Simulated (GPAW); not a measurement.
Entries from a set of simulations; values are calculated unless marked as measured.

**H/Cu(111): work function by functional and basis**

The cell holds 5 atoms: 4 Cu and 1 H. Cell: a = 2.553 Å, b = 2.553 Å, c = 23.883 Å, α = 90.0°, β = 90.0°, γ = 60.0°. Vacuum lies along c.

- method: GPAW, PAW setups; slab in vacuum (and 2 further levels or steps)
- program: GPAW 26.7.0
- settings of one run: mode pw, cutoff 500 eV, PBE, k mesh (14, 14), fermi-dirac smearing, smearing width 0.1 eV, nbands 160, dipole on, probe 5.8 Å
- cost: 9 runs, 27 min in all on 1 thread of Arm Neoverse V2, shared host (the runs of this entry)
- notes: The in-plane lattice was kept as typed, which isn’t the functional’s own and leaves some strain; spin-orbit coupling and temperature are left out.
- work function, upper and lower face: 5.429 and 4.848 eV
- dipole along the normal: -0.0177 e Å

With plane waves and PBE the work function is 5.43 eV on the upper face and 4.85 eV on the lower. The two faces differ by 0.58 eV, the step that the slab's dipole makes (e p/(ε0 A) gives 0.57 eV), so the dipole layer is needed.

[Hosts, paths, dates, database ids (printed as entryN), source tags and the programs' standing remarks are cut or masked in the printed files.]
